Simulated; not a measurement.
# Simulated STM of V(100)-(2x1) missing row, part 2 of 3

Wanted: filled- and empty-state images of V(100)-(2x1) missing row.

Plane-wave DFT, PBE-D3(BJ), built-in PAW (the session's first sound run).

So far, work function, upper face (eV): step 2 (relaxation) 3.62.

## Step 3: Band densities for the images

This step: plane-wave DFT, PBE-D3(BJ), built-in PAW; Tersoff-Hamann images.

In the Tersoff-Hamann model the current follows the density of the states between the Fermi level and the bias, at the tip's place. That density is a faint tail, so the mesh is dense, empty bands are added and converged tightly, and narrow windows give the spectrum.

File input.yaml:

```yaml
crystal:
  lattice:
    - [6.04, 0.0, 0.0]
    - [0.0, 3.02, 0.0]
    - [0.0, 0.0, 23.04]
  atoms:
    - { symbol: V, position: [0.0, 0.0, 0.3689236111] }
    - { symbol: V, position: [0.5, 0.0, 0.3689236111] }
    - { symbol: V, position: [0.25, 0.5, 0.4344618056] }
    - { symbol: V, position: [0.75, 0.5, 0.4344618056] }
    - { symbol: V, position: [0.0, 0.0, 0.4937541282] }
    - { symbol: V, position: [0.5, 0.0, 0.4973980324] }
    - { symbol: V, position: [0.2410783547, 0.5, 0.5602083995] }
    - { symbol: V, position: [0.7589216453, 0.5, 0.5602083995] }
    - { symbol: V, position: [0.0, 0.0, 0.6120567341] }
kpoints:
  mp_grid: { grid: [10, 20, 1] }
hamiltonian:
  xc: pbe
  dispersion: d3bj
scf:
  occupations: { method: fermi_dirac, width: 0.05 }
  convergence: { dr2_threshold: 1.0e-09 }
  n_extra_bands: 20
efield:
  axis: 3
  dipole_correction: true
  ramp_position: 0.97
  ramp_width: 0.06
output:
  band_densities:
    - { e_range: [-0.1, 0] }
    - { e_range: [-0.5, 0] }
    - { e_range: [-1.0, 0] }
    - { e_range: [0, 0.1] }
    - { e_range: [0, 0.5] }
    - { e_range: [0, 1.0] }
    - { e_range: [-2.0, -1.8] }
    - { e_range: [-1.8, -1.6] }
    - { e_range: [-1.6, -1.4] }
    - { e_range: [-1.4, -1.2] }
    - { e_range: [-1.2, -1.0] }
    - { e_range: [-1.0, -0.8] }
    - { e_range: [-0.8, -0.6] }
    - { e_range: [-0.6, -0.4] }
    - { e_range: [-0.4, -0.2] }
    - { e_range: [-0.2, 0.0] }
    - { e_range: [0.0, 0.2] }
    - { e_range: [0.2, 0.4] }
    - { e_range: [0.4, 0.6] }
    - { e_range: [0.6, 0.8] }
    - { e_range: [0.8, 1.0] }
    - { e_range: [1.0, 1.2] }
    - { e_range: [1.2, 1.4] }
    - { e_range: [1.4, 1.6] }
    - { e_range: [1.6, 1.8] }
    - { e_range: [1.8, 2.0] }
  band_residual_tolerance: 0.0001
  dos: { projected: true, e_range: [-5, 4] }
  write_potential: true
  write_density: true
  volumetric_format: npy
```

The run is started by

```bash
> dft run input.yaml --threads 2 --pin off --max-ram 3072MiB --backend cpu --events-out ev --progress --plain --runs-dir out
```

Numbers of over 12 decimals in the logs are rounded to 6 here.

What it wrote:

```text
[...]
Crystal: 9 atoms, lattice volume = 420.268 Å³
Basis set: ecut = 420 eV, 8155 PW (Γ)
Bands: 79, of which v1, the nominal top of the filled ones, is band 59 counted from 1 (58 counted from 0)
Symmetry: 4 space group operations
[...]
k-points: 66 of 200
[...]
SCF iter   1: F=—  HF=-26209.521800 eV  |F-HF|=—  |Δ(HF+E_count)|=         —  Δρ=1.63e-2  dr2=8.09e0  ethr=1.77e-3  p=0.032 e·Å  D=1.39e-2 V/Å  ΔV_dip=-0.32 eV  dr2_dipole=2.64e0  V_vac-E_F(+/−)=3.51/3.83 eV  ⟨swp⟩=8.9  Hψ=22678  notcnv=0  defer=29
[...]
SCF iter  12: F=-26209.388816 eV  HF=-26209.388816 eV  |F-HF|=1.35e-10  |Δ(HF+E_count)|=   1.23e-8  Δρ=3.32e-7  dr2=6.80e-10  ethr=1.00e-12  p=0.026 e·Å  D=1.14e-2 V/Å  ΔV_dip=-0.26 eV  dr2_dipole=1.66e-12  V_vac-E_F(+/−)=3.59/3.86 eV  ⟨swp⟩=16.3  Hψ=21219  notcnv=0
SCF 1 converged in 12 iterations: F = -26209.388816 eV  dr2 = 6.80e-10
[...]
NSCF: frozen V_eff on 64 k-points
efield: sawtooth ramp at fractional position 0.9700 (kept from the solve that this one continues, or follows in the run), width 0.0600; the density the first Hamiltonian is built on has a dipole p = 0.026 e·Å; the dipole correction subtracts the counter field D = 1.14e-2 V/Å, which shifts the + side's vacuum level by -0.26 eV against the − side's; the planar-averaged density in the ramp window peaks in size at 4.4e-6 e/Å³
[...]
SCF converged after 12 iterations
Free energy (F): -26209.388816 eV
[...]
Internal energy: -26209.290212 eV  (E = F + TS)
E sigma→0 (E₀):  -26209.339514 eV
Entropy (-TS):   -0.098604 eV (-10.956 meV/atom)
Fermi energy:    2.307188 eV
Dipole field:    D = 0.011377 V/Å  (p = 0.026423 e·Å, saw-weighted, corrected)
Work function:   Φ+ = 3.5938 eV   Φ− = 3.8559 eV
[...]
--- Band table (eV; the first three rows and the last of 66) ---
  k-point 0: bands = [... 55 lower, 2.3011, 2.3250, 2.4888, 2.5414, 2.5488, 2.5691, 2.6883, 2.6900, ... 16 higher]
  k-point 1: bands = [... 55 lower, 2.3079, 2.3225, 2.4513, 2.4989, 2.5390, 2.5927, 2.6921, 2.7256, ... 16 higher]
  k-point 2: bands = [... 55 lower, 2.2550, 2.3201, 2.4020, 2.5402, 2.5431, 2.6941, 2.7015, 2.7958, ... 16 higher]
  k-point 65: bands = [... 55 lower, 1.8984, 1.9047, 2.1149, 2.1267, 2.1749, 2.5869, 2.6451, 2.8042, ... 16 higher]
--- Band densities, each state counted as filled ---
  window                                       electrons  max residual (eV)  cut levels
  e_range: [-0.1, 0]                            0.990000             3.4e-6           0
  e_range: [-0.5, 0]                            6.960000             3.4e-6           0
  e_range: [-1, 0]                             14.740000             3.4e-6           0
  e_range: [0, 0.1]                             1.170000             1.0e-5           0
  e_range: [0, 0.5]                             8.430000             2.0e-5           0
  e_range: [0, 1]                              13.750000             5.0e-5           0
  e_range: [-2, -1.8]                           1.700000             3.3e-6           0
  e_range: [-1.8, -1.6]                         2.750000             3.0e-6           0
  e_range: [-1.6, -1.4]                         3.030000             3.3e-6           0
  e_range: [-1.4, -1.2]                         3.210000             2.6e-6           0
  e_range: [-1.2, -1]                           4.280000             3.0e-6           0
  e_range: [-1, -0.8]                           2.940000             3.0e-6           0
  e_range: [-0.8, -0.6]                         3.320000             3.3e-6           0
  e_range: [-0.6, -0.4]                         2.920000             3.0e-6           0
  e_range: [-0.4, -0.2]                         3.230000             3.2e-6           0
  e_range: [-0.2, 0]                            2.330000             3.4e-6           0
  e_range: [0, 0.2]                             2.890000             1.9e-5           0
  e_range: [0.2, 0.4]                           3.630000             2.0e-5           0
  e_range: [0.4, 0.6]                           3.120000             4.0e-5           0
  e_range: [0.6, 0.8]                           2.190000             4.8e-5           0
  e_range: [0.8, 1]                             1.920000             5.0e-5           0
  e_range: [1, 1.2]                             2.820000             3.4e-5           0
  e_range: [1.2, 1.4]                           2.220000             3.4e-5           0
  e_range: [1.4, 1.6]                           3.870000             3.3e-5           0
  e_range: [1.6, 1.8]                           2.740000             3.3e-5           0
  e_range: [1.8, 2]                             4.550000             9.5e-6           0
```

Wall time 5 min (2 threads of Arm Neoverse V2, shared host); peak memory 2.3 GiB.

Reading the cycles: dr2 is the Hartree energy of the density residual (eV), the measure of convergence; HF is the Harris–Foulkes estimate of the energy, which meets the free energy F at convergence.

Numbers from this step:

- energy at zero smearing: -26209.3395 eV
- work function, upper face: 3.594 eV
- work function, lower face: 3.856 eV
- dipole along the normal: 0.02642 e·Å
- decay constant at -0.1 V: 0.9894 Å⁻¹
- decay constant at -0.5 V: 1.030 Å⁻¹
- decay constant at -1 V: 1.054 Å⁻¹
- decay constant at +0.1 V: 1.011 Å⁻¹
- decay constant at +0.5 V: 0.9468 Å⁻¹
- decay constant at +1 V: 0.9243 Å⁻¹
- step between the vacuum levels: -0.2621 eV

Tip height over the top atom over a1 and a2. Constant current at the density 4.691e-04 e/Å^3, sample bias +0.5 V.

Ten even steps from '0' (2.05 Å) to '9' (3.35 Å):
```
99988764310001245678899
99988764310001245678999
99988764320001245678999
99988764320001245678999
99988765321001245678999
99988765321001345678999
99998765321001345778999
99998765321011345788999
99998765421012346788999
99998765421012346788999
99998765421112346788999
99998765421112346788999
99998765421112346788999
99998765421012346788999
99998765421012346788999
99998765321011345788999
99998765321001345778999
99988765321001345678999
99988765321001245678999
99988764320001245678999
99988764320001245678999
99988764310001245678999
99988764310001245678899
99988764310001245678899
```
Columns: a1 from 0 to 0.978; rows upwards: a2 from 0 to 0.958.

Tip height over the top atom over a1 and a2. Constant current at the density 1.065e-05 e/Å^3, sample bias +0.5 V.

Values in Å, 12 rows by 16 columns, each cell a mean:
```
5.17 5.16 5.11 5.05 4.96 4.86 4.77 4.71 4.70 4.75 4.83 4.93 5.02 5.09 5.15 5.17
5.18 5.16 5.11 5.05 4.96 4.86 4.78 4.71 4.70 4.75 4.83 4.93 5.02 5.09 5.15 5.17
5.18 5.16 5.12 5.05 4.97 4.87 4.78 4.71 4.70 4.75 4.83 4.93 5.02 5.10 5.15 5.18
5.18 5.17 5.12 5.06 4.97 4.87 4.78 4.71 4.70 4.75 4.84 4.94 5.03 5.10 5.15 5.18
5.18 5.17 5.12 5.06 4.97 4.87 4.78 4.71 4.70 4.76 4.84 4.94 5.03 5.10 5.16 5.18
5.19 5.17 5.12 5.06 4.97 4.87 4.79 4.72 4.71 4.76 4.84 4.94 5.03 5.10 5.16 5.18
5.19 5.17 5.12 5.06 4.97 4.87 4.78 4.71 4.70 4.76 4.84 4.94 5.03 5.10 5.16 5.18
5.18 5.17 5.12 5.06 4.97 4.87 4.78 4.71 4.70 4.76 4.84 4.94 5.03 5.10 5.16 5.18
5.18 5.16 5.12 5.05 4.97 4.87 4.78 4.71 4.70 4.75 4.83 4.93 5.03 5.10 5.15 5.18
5.18 5.16 5.12 5.05 4.96 4.86 4.78 4.71 4.70 4.75 4.83 4.93 5.02 5.09 5.15 5.17
5.17 5.16 5.11 5.05 4.96 4.86 4.78 4.71 4.70 4.75 4.83 4.93 5.02 5.09 5.15 5.17
5.17 5.16 5.11 5.05 4.96 4.86 4.77 4.71 4.70 4.75 4.83 4.93 5.02 5.09 5.14 5.17
```
Columns: a1 from 0 to 0.978; rows upwards: a2 from 0 to 0.958.

Tip height over the top atom over a1 and a2. Constant current at the density 1.066e-03 e/Å^3, sample bias +1 V.

Values in Å, 12 rows by 16 columns, each cell a mean:
```
3.28 3.25 3.17 3.05 2.88 2.67 2.45 2.24 2.21 2.37 2.58 2.81 3.00 3.13 3.23 3.27
3.29 3.26 3.18 3.06 2.89 2.68 2.46 2.26 2.23 2.39 2.60 2.83 3.01 3.14 3.24 3.28
3.30 3.27 3.19 3.08 2.91 2.70 2.48 2.29 2.26 2.41 2.62 2.84 3.02 3.16 3.25 3.29
3.31 3.28 3.21 3.09 2.93 2.72 2.51 2.32 2.29 2.43 2.64 2.86 3.04 3.17 3.26 3.31
3.32 3.29 3.22 3.10 2.94 2.73 2.52 2.34 2.31 2.45 2.65 2.87 3.05 3.18 3.27 3.31
3.32 3.30 3.22 3.11 2.94 2.74 2.53 2.35 2.32 2.46 2.66 2.88 3.05 3.18 3.28 3.32
3.32 3.30 3.22 3.10 2.94 2.73 2.53 2.34 2.32 2.46 2.66 2.87 3.05 3.18 3.28 3.32
3.32 3.29 3.21 3.10 2.93 2.72 2.52 2.33 2.30 2.44 2.65 2.87 3.04 3.17 3.27 3.31
3.31 3.28 3.20 3.08 2.92 2.71 2.50 2.30 2.27 2.42 2.63 2.85 3.03 3.16 3.26 3.30
3.29 3.27 3.19 3.07 2.90 2.69 2.47 2.27 2.24 2.40 2.61 2.83 3.02 3.15 3.25 3.29
3.28 3.26 3.18 3.06 2.89 2.67 2.45 2.25 2.22 2.38 2.59 2.82 3.00 3.14 3.24 3.28
3.28 3.25 3.17 3.05 2.88 2.66 2.44 2.24 2.20 2.36 2.58 2.81 3.00 3.13 3.23 3.27
```
Columns: a1 from 0 to 0.978; rows upwards: a2 from 0 to 0.958.

Tip height over the top atom over a1 and a2. Constant current at the density 1.004e-06 e/Å^3, sample bias -0.1 V.

Values in Å, 12 rows by 16 columns, each cell a mean:
```
5.22 5.20 5.15 5.07 4.96 4.81 4.68 4.56 4.54 4.63 4.76 4.91 5.03 5.12 5.19 5.22
5.22 5.20 5.15 5.07 4.96 4.82 4.68 4.56 4.55 4.64 4.77 4.91 5.03 5.12 5.19 5.22
5.22 5.20 5.15 5.07 4.96 4.82 4.68 4.57 4.55 4.64 4.77 4.91 5.03 5.12 5.19 5.22
5.22 5.20 5.15 5.07 4.96 4.82 4.68 4.57 4.55 4.64 4.77 4.91 5.03 5.12 5.19 5.22
5.22 5.21 5.15 5.07 4.96 4.82 4.69 4.57 4.55 4.64 4.77 4.91 5.03 5.12 5.19 5.22
5.22 5.21 5.15 5.07 4.96 4.82 4.69 4.57 4.55 4.64 4.77 4.91 5.03 5.12 5.19 5.22
5.22 5.21 5.15 5.07 4.96 4.82 4.69 4.57 4.55 4.64 4.77 4.91 5.03 5.12 5.19 5.22
5.22 5.21 5.15 5.07 4.96 4.82 4.69 4.57 4.55 4.64 4.77 4.91 5.03 5.12 5.19 5.22
5.22 5.20 5.15 5.07 4.96 4.82 4.68 4.57 4.55 4.64 4.77 4.91 5.03 5.12 5.19 5.22
5.22 5.20 5.15 5.07 4.96 4.82 4.68 4.56 4.55 4.64 4.77 4.91 5.03 5.12 5.19 5.22
5.22 5.20 5.15 5.07 4.96 4.82 4.68 4.56 4.54 4.64 4.76 4.91 5.03 5.12 5.19 5.22
5.22 5.20 5.15 5.07 4.95 4.81 4.68 4.56 4.54 4.63 4.76 4.91 5.03 5.12 5.19 5.22
```
Columns: a1 from 0 to 0.978; rows upwards: a2 from 0 to 0.958.

Density over a1 and a2. Constant height 5 Å over the top atom, sample bias -1 V.

Ten even steps from '0' (2.24 × 1e-6 e/Å³) to '9' (6.31 × 1e-6 e/Å³):
```
99876542100000123467899
99876542100000123467899
99876542100000123467899
99876542100000123467899
99876542100000123467899
99886542100000123467899
99986542100000123467899
99986542100000123467899
99986542100000123467899
99986542100000123467899
99986542100000123467899
99986542100000123467899
99986542100000123467899
99986542100000123467899
99986542100000123467899
99986542100000123467899
99986542100000123467899
99886542100000123467899
99876542100000123467899
99876542100000123467899
99876542100000123467899
99876542100000123467899
99876542100000123467899
99876542100000123467899
```
Columns: a1 from 0 to 0.978; rows upwards: a2 from 0 to 0.958.

The local density of states 4 A over the top atom by energy, zero at the Fermi level; values in e/(Å³ eV):

```tsv
energy (eV)	mean over the cell	over V (atom 9)
-1.90	1.6e-6	2.9e-6
-1.70	3.5e-5	5.6e-5
-1.50	1.1e-5	1.6e-5
-1.30	7.2e-6	6.4e-6
-1.10	1.8e-5	1.1e-5
-0.90	2.2e-5	1.3e-5
-0.70	1.5e-5	1.6e-5
-0.50	1.4e-5	2.0e-5
-0.30	5.3e-5	9.1e-5
-0.10	7.4e-5	1.3e-4
-0.05	7.6e-5	1.3e-4
0.05	1.0e-4	1.9e-4
0.10	2.0e-4	3.3e-4
0.30	1.1e-4	1.5e-4
0.50	1.4e-4	1.9e-4
0.70	1.5e-4	1.8e-4
0.90	2.9e-4	5.0e-4
1.10	6.7e-4	0.00117
1.30	4.5e-4	8.0e-4
1.50	4.0e-4	7.9e-4
1.70	1.3e-4	2.3e-4
1.90	3.4e-4	5.9e-4
```

States from -0.1 to 0 eV. The planar mean of the window's density by height over the top atom:

```tsv
height over the top atom (Å)	planar mean of the window's density (e/Å³)
1.50	7.0e-4
1.75	4.8e-4
2.00	3.1e-4
2.25	2.0e-4
2.50	1.3e-4
2.75	8.3e-5
3.00	5.2e-5
3.25	3.3e-5
3.50	2.0e-5
3.75	1.2e-5
4.00	7.6e-6
4.25	4.6e-6
4.50	2.8e-6
4.75	1.7e-6
5.00	1.0e-6
5.25	6.0e-7
5.50	3.6e-7
5.75	2.1e-7
6.00	1.3e-7
6.25	7.6e-8
6.50	4.5e-8
6.75	2.6e-8
7.00	1.6e-8
```

Projected DOS per atom over height of the atomic layer and energy from the Fermi level. Layers: V2 V2 V2 V2 V from below.

Ten even steps from '0' (0.03 states/eV) to '9' (3.75 states/eV), each cell a mean:
```
45663
74336
52225
41133
72232
92234
42235
53336
53345
44455
45455
33244
23211
33322
23432
12211
01110
00000
00000
00000
00000
00000
```
Columns: height of the atomic layer (Å) from 8.5 to 14.1 (not evenly spaced); rows upwards: energy from the Fermi level (eV) from -4.97 to 1.96.

Band density in the ca plane at fractional y = 0.000, with atoms of V within 0.2 Å of it.

Ten steps, logarithmic in the rise over the least value, from '0' (0.00 Å⁻³) to '9' (0.13 Å⁻³), each cell a mean:
```
00000000012345787521146752124798532100000000
00000000011234555311134442124566421100000000
00000000011223332111122222124443211000000000
00000000011222222111111222223432210000000000
00000000011222222110111122223322110000000000
00000000011233333211122133332221100000000000
00000000012234676421146654332211000000000000
00000000012346898521147874332211000000000000
00000000012345787521147764332211000000000000
00000000011233454311134443332211000000000000
00000000011222222210111123333221100000000000
00000000011222222110111122223332110000000000
00000000011222222111112222123443211000000000
00000000011233443211123332124554321000000000
00000000012235676421146652124687531100000000
00000000012346898521147851124799532100000000
```
Columns run along c (16.0 Å, from fractional 0.13 to 0.83 of the cell), rows up along a (6.0 Å). Atoms in or near the plane, at fractional coordinates: V at (0.37, 0.00), V at (0.37, 0.50), V at (0.49, 0.00), V at (0.50, 0.50), V at (0.61, 0.00).

Band density in the ca plane at fractional y = 0.000, with atoms of V within 0.2 Å of it.

Ten steps, logarithmic in the rise over the least value, from '0' (0.00 Å⁻³) to '9' (0.79 Å⁻³), each cell a mean:
```
00000000011246898533247762124798521000000000
00000000001234565332344442224565421000000000
00000000001122333222333222233443211000000000
00000000001122232111222222233332110000000000
00000000001122332211222122333322100000000000
00000000001223444322233233332211000000000000
00000000001235776533246764322210000000000000
00000000011247998643248973222110000000000000
00000000011246898643247873322110000000000000
00000000001234565432234443332211000000000000
00000000001122333222222123333221100000000000
00000000001122232211222222233332110000000000
00000000001122332212222222233433210000000000
00000000001223454322333332224454321000000000
00000000001235786433346652124687421000000000
00000000011247998643247861124799521000000000
```
Columns run along c (16.0 Å, from fractional 0.13 to 0.83 of the cell), rows up along a (6.0 Å). Atoms in or near the plane, at fractional coordinates: V at (0.37, 0.00), V at (0.37, 0.50), V at (0.49, 0.00), V at (0.50, 0.50), V at (0.61, 0.00).

Band density in the ca plane at fractional y = 0.000, with atoms of V within 0.2 Å of it.

Values in Å⁻³, 9 rows by 16 columns, each cell a mean:
```
0.0 0.0 0.0 0.0 0.1 0.6 0.2 0.1 0.3 0.0 0.3 0.5 0.0 0.0 0.0 0.0
0.0 0.0 0.0 0.0 0.0 0.1 0.0 0.1 0.0 0.0 0.1 0.1 0.0 0.0 0.0 0.0
0.0 0.0 0.0 0.0 0.0 0.1 0.0 0.0 0.0 0.0 0.0 0.0 0.0 0.0 0.0 0.0
0.0 0.0 0.0 0.0 0.1 0.4 0.1 0.1 0.3 0.1 0.0 0.0 0.0 0.0 0.0 0.0
0.0 0.0 0.0 0.0 0.1 1.0 0.2 0.1 0.8 0.1 0.0 0.0 0.0 0.0 0.0 0.0
0.0 0.0 0.0 0.0 0.0 0.2 0.1 0.1 0.1 0.1 0.0 0.0 0.0 0.0 0.0 0.0
0.0 0.0 0.0 0.0 0.0 0.0 0.0 0.0 0.0 0.0 0.1 0.0 0.0 0.0 0.0 0.0
0.0 0.0 0.0 0.0 0.0 0.1 0.1 0.1 0.1 0.0 0.1 0.1 0.0 0.0 0.0 0.0
0.0 0.0 0.0 0.0 0.1 0.9 0.2 0.1 0.5 0.0 0.3 0.7 0.0 0.0 0.0 0.0
```
Columns run along c (16.0 Å, from fractional 0.13 to 0.83 of the cell), rows up along a (6.0 Å). Atoms in or near the plane, at fractional coordinates: V at (0.37, 0.00), V at (0.37, 0.50), V at (0.49, 0.00), V at (0.50, 0.50), V at (0.61, 0.00).

By hand: a state at energy E under a flat barrier decays with κ = 0.512 √(barrier in eV) Å⁻¹. For the window at +0.1 V the mean barrier is 3.59 − (+0.05) = 3.54 eV, so κ = 0.96 Å⁻¹ for states at the zone centre; the fit gives 1.01 Å⁻¹. It is larger, as for states with momentum along the surface, which decay faster.

Over the biases and setpoints the corrugation runs from 0.50 to 1.4 Å.

## Step 4: A changed input

A run with a changed input: it repeats the earlier run that gave the images with kpoints.mp_grid.grid from [10, 20, 1] to [3, 5, 1]; its output block differs too.

input.yaml, the sections that differ from step 3:

```yaml
kpoints:
  mp_grid: { grid: [3, 5, 1] }
output:
  band_densities: [{ e_range: [-0.5, 0] }, { e_range: [0, 0.5] }]
  write_potential: true
  write_density: true
  volumetric_format: npy
# crystal, hamiltonian, scf, efield: as in step 3
```

What it wrote:

```text
[...]
Crystal: 9 atoms, lattice volume = 420.268 Å³
Basis set: ecut = 420 eV, 8155 PW (Γ)
Bands: 79, of which v1, the nominal top of the filled ones, is band 59 counted from 1 (58 counted from 0)
Symmetry: 4 space group operations
[...]
k-points: 6 of 15
[...]
SCF iter   1: F=—  HF=-26209.551964 eV  |F-HF|=—  |Δ(HF+E_count)|=         —  Δρ=1.61e-2  dr2=8.25e0  ethr=1.77e-3  p=0.032 e·Å  D=1.39e-2 V/Å  ΔV_dip=-0.32 eV  dr2_dipole=2.76e0  V_vac-E_F(+/−)=3.53/3.85 eV  ⟨swp⟩=9.7  Hψ=2100  notcnv=0  defer=1
[...]
SCF iter  14: F=-26209.421690 eV  HF=-26209.421690 eV  |F-HF|=2.07e-10  |Δ(HF+E_count)|=   3.71e-9  Δρ=2.17e-7  dr2=5.30e-10  ethr=1.00e-12  p=0.023 e·Å  D=1.01e-2 V/Å  ΔV_dip=-0.23 eV  dr2_dipole=6.42e-11  V_vac-E_F(+/−)=3.60/3.83 eV  ⟨swp⟩=12.3  Hψ=1368  notcnv=0
SCF 1 converged in 14 iterations: F = -26209.421690 eV  dr2 = 5.30e-10
[...]
SCF converged after 14 iterations
Free energy (F): -26209.421690 eV
[...]
Internal energy: -26209.339120 eV  (E = F + TS)
E sigma→0 (E₀):  -26209.380405 eV
Entropy (-TS):   -0.082570 eV (-9.174 meV/atom)
Fermi energy:    2.298528 eV
Dipole field:    D = 0.010051 V/Å  (p = 0.023343 e·Å, saw-weighted, corrected)
Work function:   Φ+ = 3.5982 eV   Φ− = 3.8298 eV
[...]
--- Band table (eV; the first three rows and the last of 6) ---
  k-point 0: bands = [... 55 lower, 2.3246, 2.3440, 2.5166, 2.5731, 2.5756, 2.6051, 2.7209, 2.7243, ... 16 higher]
  k-point 1: bands = [... 55 lower, 2.0165, 2.1031, 2.2946, 2.3850, 2.5851, 2.7126, 2.8114, 2.8792, ... 16 higher]
  k-point 2: bands = [... 55 lower, 1.9257, 1.9905, 1.9956, 2.4998, 2.7473, 2.7682, 2.9658, 3.0212, ... 16 higher]
  k-point 5: bands = [... 55 lower, 1.7310, 1.9946, 2.0848, 2.1366, 2.2206, 2.5871, 2.7759, 2.7962, ... 16 higher]
--- Band densities, each state counted as filled ---
  window                                       electrons  max residual (eV)  cut levels
  e_range: [-0.5, 0]                            8.133333             3.3e-6           0
  e_range: [0, 0.5]                             7.200000             3.6e-5           0
```

Wall time 15 s (2 threads); peak memory 0.74 GiB; 28 s of CPU time.

```tsv
quantity	this run	earlier run	difference
work function, upper face (eV)	3.598	3.594	0.0044
work function, lower face (eV)	3.830	3.856	-0.026
dipole along the normal (e·Å)	0.02334	0.02642	-0.0031
decay constant at -0.5 V (Å⁻¹)	1.048	1.030	0.018
corrugation at -0.5 V, setpoint from 3 Å (Å)	1.387	1.357	0.030
decay constant at +0.5 V (Å⁻¹)	0.9421	0.9468	-0.0047
corrugation at +0.5 V, setpoint from 3 Å (Å)	1.654	1.296	0.36
```

What moves beyond 0.01 in its unit (for the dipole 0.5 % and 5e-5 e·Å, for corrugations under 0.1 Å a tenth of their size): corrugation at +0.5 V, setpoint from 3 Å (+0.358 Å), dipole along the normal (-0.00308 e·Å), corrugation at -0.5 V, setpoint from 3 Å (+0.0295 Å), work function, lower face (-0.0261 eV) and decay constant at -0.5 V (+0.0184 Å⁻¹).

The change shows in the results, which are not taken further.

[end of part 2 of 3]

[Logs are printed without paths, hosts, clocks, repeated set-up lines and the standing remarks that a program may print on its own settings, such as how far it seeks lower states.]

[Hosts, paths, dates, database ids (printed as entryN), source tags and the programs' standing remarks are cut or masked in the printed files.]
